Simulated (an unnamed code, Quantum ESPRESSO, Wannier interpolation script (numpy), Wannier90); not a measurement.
# 1 ML Fe on Ta(001), 1 substrate layers: intrinsic Hall effects, part 2 of 3

Wanted: a Wannier model of 1 ML Fe on Ta(001), 1 substrate layers with spin–orbit coupling, checked against the run, and its Hall response.

Quantum ESPRESSO and Wannier90; PBE, plane waves, spinors with spin–orbit coupling; Wannier interpolation.

So far. Step 2 (The state with spin–orbit coupling): The run ends ferrimagnetic, in the typed pattern.

## Step 7: Check of the interpolation

Level of this step: PBE plane-wave DFT on spinors with spin-orbit coupling, PseudoDojo norm-conserving fully relativistic potentials; Wannier interpolation (Wannier90).

Before any sum the model is held against the path.

w.win reads:

```
(the same file with)
geninterp = true
```

Run with:

```bash
$ OMP_NUM_THREADS=1 postw90.x w > geninterp.out
```

Output:

```text
[excerpt: banners, tables of k-points and intermediate centres left out]
                                    SYSTEM
                                    ------
                              Lattice Vectors (Ang)
                    a_1     3.302560   0.000000   0.000000
                    a_2     0.000000   3.302560   0.000000
                    a_3     0.000000   0.000000  15.335260
                   Unit Cell Volume:     167.26019  (Ang^3)
                        Reciprocal-Space Vectors (Ang^-1)
                    b_1     1.902520   0.000000   0.000000
                    b_2     0.000000   1.902520   0.000000
                    b_3     0.000000   0.000000   0.409721
 *----------------------------------------------------------------------------*
 |   Site       Fractional Coordinate          Cartesian Coordinate (Ang)     |
 +----------------------------------------------------------------------------+
 | ta   1   0.00000   0.00000   0.45646   |    0.00000   0.00000   6.99999    |
 | fe   1   0.50000   0.50000   0.54354   |    1.65128   1.65128   8.33527    |
 *----------------------------------------------------------------------------*
 *-------------------------------- POSTW90 -----------------------------------*
 |  Number of Wannier Functions               :                36             |
 |  Number of electrons per state             :                 1             |
 |  Scissor shift applied to conduction bands :             0.000             |
 |  Number of valence bands                   :       not defined             |
 |  Fermi energy (eV)                         :             0.000             |
 |  Output verbosity (1=low, 5=high)          :                 1             |
 |  Timing Level (1=low, 5=high)              :                 1             |
[... cut ...]
 *----------------------------------------------------------------------------*
 *----------------------------------------------------------------------------*
 *------------------------Generic Band Interpolation--------------------------*
 |  Compute Properties at given k-points      :                 T             |
 |  Calculate band gradients                  :                 F             |
 |  Write data into a single file             :                 T             |
 *----------------------------------------------------------------------------*
 *---------------------------------- K-MESH ----------------------------------*
 +----------------------------------------------------------------------------+
 |                    Distance to Nearest-Neighbour Shells                    |
 |                    ------------------------------------                    |
 |          Shell             Distance (Ang^-1)          Multiplicity         |
 |          -----             -----------------          ------------         |
 +----------------------------------------------------------------------------+
 | The b-vectors are chosen automatically                                     |
 | The following shells are used:                       1,  2                 |
 +----------------------------------------------------------------------------+
 |                        Shell   # Nearest-Neighbours                        |
 |                        -----   --------------------                        |
 |                          1               2                                 |
 |                          2               4                                 |
 +----------------------------------------------------------------------------+
 | Completeness relation is fully satisfied [Eq. (B1), PRB 56, 12847 (1997)]  |
 +----------------------------------------------------------------------------+
 |                  b_k Vectors (Ang^-1) and Weights (Ang^2)                  |
 |                  ----------------------------------------                  |
 |            No.         b_k(x)      b_k(y)      b_k(z)        w_b           |
 |            ---        --------------------------------     --------        |
 +----------------------------------------------------------------------------+
 |                           b_k Directions (Ang^-1)                          |
 |                           -----------------------                          |
 |            No.           x           y           z                         |
 |            ---        --------------------------------                     |
 +----------------------------------------------------------------------------+
 Reading restart information from file w.chk :
 written on   at 22:10:00 ... done
 *---------------------------------------------------------------------------*
 |                      Generic Band Interpolation routines                  |
 *---------------------------------------------------------------------------*
 |                                All done.                                  |
 *---------------------------------------------------------------------------*
 *===========================================================================*
 *===========================================================================*
 All done: postw90 exiting
```

Wannier model against the run's bands. Electronic bands along the path, in eV, zero at the Fermi level; # counts the bands kept:

```tsv
point	#10	#11	#12	#13	#14	#15	#16	#17
Γ	-1.19	-0.34	-0.29	-0.19	-0.04	0.11	0.36	0.73
halfway	-0.72	-0.68	-0.51	-0.33	0.13	0.17	0.38	1.13
X	-0.93	-0.89	-0.84	-0.84	0.18	0.97	1.03	1.03
halfway	-1.43	-0.70	-0.21	-0.16	-0.10	0.85	0.88	1.02
M	-1.30	-0.42	-0.30	0.12	0.23	1.01	1.33	1.46
halfway	-1.28	-0.93	-0.24	0.15	0.22	0.46	0.56	0.77
Γ	-1.19	-0.34	-0.29	-0.19	-0.04	0.11	0.36	0.73
```

The same for DFT:

```tsv
point	#10	#11	#12	#13	#14	#15	#16	#17
Γ	-1.19	-0.34	-0.29	-0.19	-0.04	0.11	0.36	0.73
X	-0.93	-0.89	-0.84	-0.84	0.18	0.97	1.03	1.03
M	-1.30	-0.42	-0.30	0.12	0.23	1.01	1.33	1.46
Γ	-1.19	-0.34	-0.29	-0.19	-0.04	0.11	0.36	0.73
```

Numbers from this step:

```
miss along the path near the Fermi energy, r.m.s.  : 0.0218 eV
miss along the path near the Fermi energy, largest : 0.116 eV
```

## Step 8: Hall conductivity by postw90

postw90 sums the same curvature point by point at zero temperature, here on a coarse mesh as a check of size and sign.

w.win reads:

```
(the same file with)
berry = true
berry_task = ahc
berry_kmesh = 48 48 1
berry_curv_adpt_kmesh = 3
berry_curv_adpt_kmesh_thresh = 100
fermi_energy_min = -0.9443
fermi_energy_max = 1.0557
fermi_energy_step = 0.1
```

Run with:

```bash
$ OMP_NUM_THREADS=1 mpirun -n 2 postw90.x w > ahc.out
```

Output:

```text
[excerpt: banners, tables of k-points and intermediate centres left out]
                                    SYSTEM
                                    ------
                              Lattice Vectors (Ang)
                    a_1     3.302560   0.000000   0.000000
                    a_2     0.000000   3.302560   0.000000
                    a_3     0.000000   0.000000  15.335260
                   Unit Cell Volume:     167.26019  (Ang^3)
                        Reciprocal-Space Vectors (Ang^-1)
                    b_1     1.902520   0.000000   0.000000
                    b_2     0.000000   1.902520   0.000000
                    b_3     0.000000   0.000000   0.409721
 *----------------------------------------------------------------------------*
 |   Site       Fractional Coordinate          Cartesian Coordinate (Ang)     |
 +----------------------------------------------------------------------------+
 | ta   1   0.00000   0.00000   0.45646   |    0.00000   0.00000   6.99999    |
 | fe   1   0.50000   0.50000   0.54354   |    1.65128   1.65128   8.33527    |
 *----------------------------------------------------------------------------*
 *-------------------------------- POSTW90 -----------------------------------*
 |  Number of Wannier Functions               :                36             |
 |  Number of electrons per state             :                 1             |
 |  Scissor shift applied to conduction bands :             0.000             |
 |  Number of valence bands                   :       not defined             |
 |  Fermi energy     :      21 steps from   -0.944 to    1.056 eV             |
 |  Output verbosity (1=low, 5=high)          :                 1             |
 |  Timing Level (1=low, 5=high)              :                 1             |
[... cut ...]
 ==========     0.0000    -0.0000  -564.2083
 Fermi energy (ev):    0.0557
  Points triggering refinement:    4( 0.17%)
 AHC (S/cm)       x          y          z
 ==========     0.0000    -0.0000    37.4009
 Fermi energy (ev):    0.1557
  Points triggering refinement:    6( 0.26%)
 AHC (S/cm)       x          y          z
 ==========     0.0115     0.0115   276.7224
 Fermi energy (ev):    0.2557
  Points triggering refinement:   10( 0.43%)
 AHC (S/cm)       x          y          z
 ==========    -0.3795    -0.3795  -181.8617
 Fermi energy (ev):    0.3557
  Points triggering refinement:    8( 0.35%)
 AHC (S/cm)       x          y          z
 ==========    -0.0000     0.0000   158.2011
 Fermi energy (ev):    0.4557
  Points triggering refinement:   24( 1.04%)
 AHC (S/cm)       x          y          z
 ==========    -0.0000     0.0000   699.6515
 Fermi energy (ev):    0.5557
  Points triggering refinement:   44( 1.91%)
 AHC (S/cm)       x          y          z
 ==========     0.0000    -0.0000  1459.1649
 Fermi energy (ev):    0.6557
  Points triggering refinement:   28( 1.22%)
 AHC (S/cm)       x          y          z
 ==========    -0.0000     0.0000   184.6582
 Fermi energy (ev):    0.7557
  Points triggering refinement:   12( 0.52%)
 AHC (S/cm)       x          y          z
 ==========    -0.0000     0.0000    23.4326
 Fermi energy (ev):    0.8557
  Points triggering refinement:    8( 0.35%)
 AHC (S/cm)       x          y          z
 ==========    -0.0000     0.0000   162.1293
 Fermi energy (ev):    0.9557
  Points triggering refinement:   16( 0.69%)
 AHC (S/cm)       x          y          z
 ==========    -0.0000    -0.0000   271.0808
 Fermi energy (ev):    1.0557
  Points triggering refinement:   14( 0.61%)
 AHC (S/cm)       x          y          z
 ==========    -0.0000    -0.0000   581.8515
 *===========================================================================*
 *===========================================================================*
 All done: postw90 exiting
```

T = 0 K, mesh [48, 48, 1]. Anomalous Hall conductivity, xy against shift of the Fermi energy, zero at the Fermi energy typed for the model:

```tsv
shift of the Fermi energy (eV)	anomalous Hall conductivity, xy (e²/h)
-1.000	-2.27
-0.900	0.811
-0.800	0.619
-0.700	1.22
-0.600	0.308
-0.500	-1.62
-0.400	0.611
-0.300	-1.50
-0.200	0.829
-0.100	-2.23
0.000	0.148
0.100	1.09
0.200	-0.72
0.300	0.626
0.400	2.77
0.500	5.78
0.600	0.731
0.700	0.093
0.800	0.642
0.900	1.07
1.000	2.30
```

The scan is centred on the Fermi energy typed for the model. At zero temperature and on this coarse mesh it is a rough check: at zero shift it gives 0.148 against -0.176 from the script's dense sum, the other sign, so this small value isn't confirmed.

[end of part 2 of 3]

[Logs and program files are shortened in this print: banners, set-up blocks, solver, clock and traceback lines can be left out without a mark of their own.]

[Logs are printed without paths, hosts, clocks, repeated set-up lines and the standing remarks that a program may print on its own settings, such as how far it seeks lower states.]

[Hosts, paths, dates, database ids (printed as entryN), source tags and the programs' standing remarks are cut or masked in the printed files.]

[Where a cell is said to come from a database of computed structures, the database is the Materials Project.]

[Lattice constants of own cells that a recipe calls measured were typed without a cited source.]

[This study's Quantum ESPRESSO runs used version 7.5.]
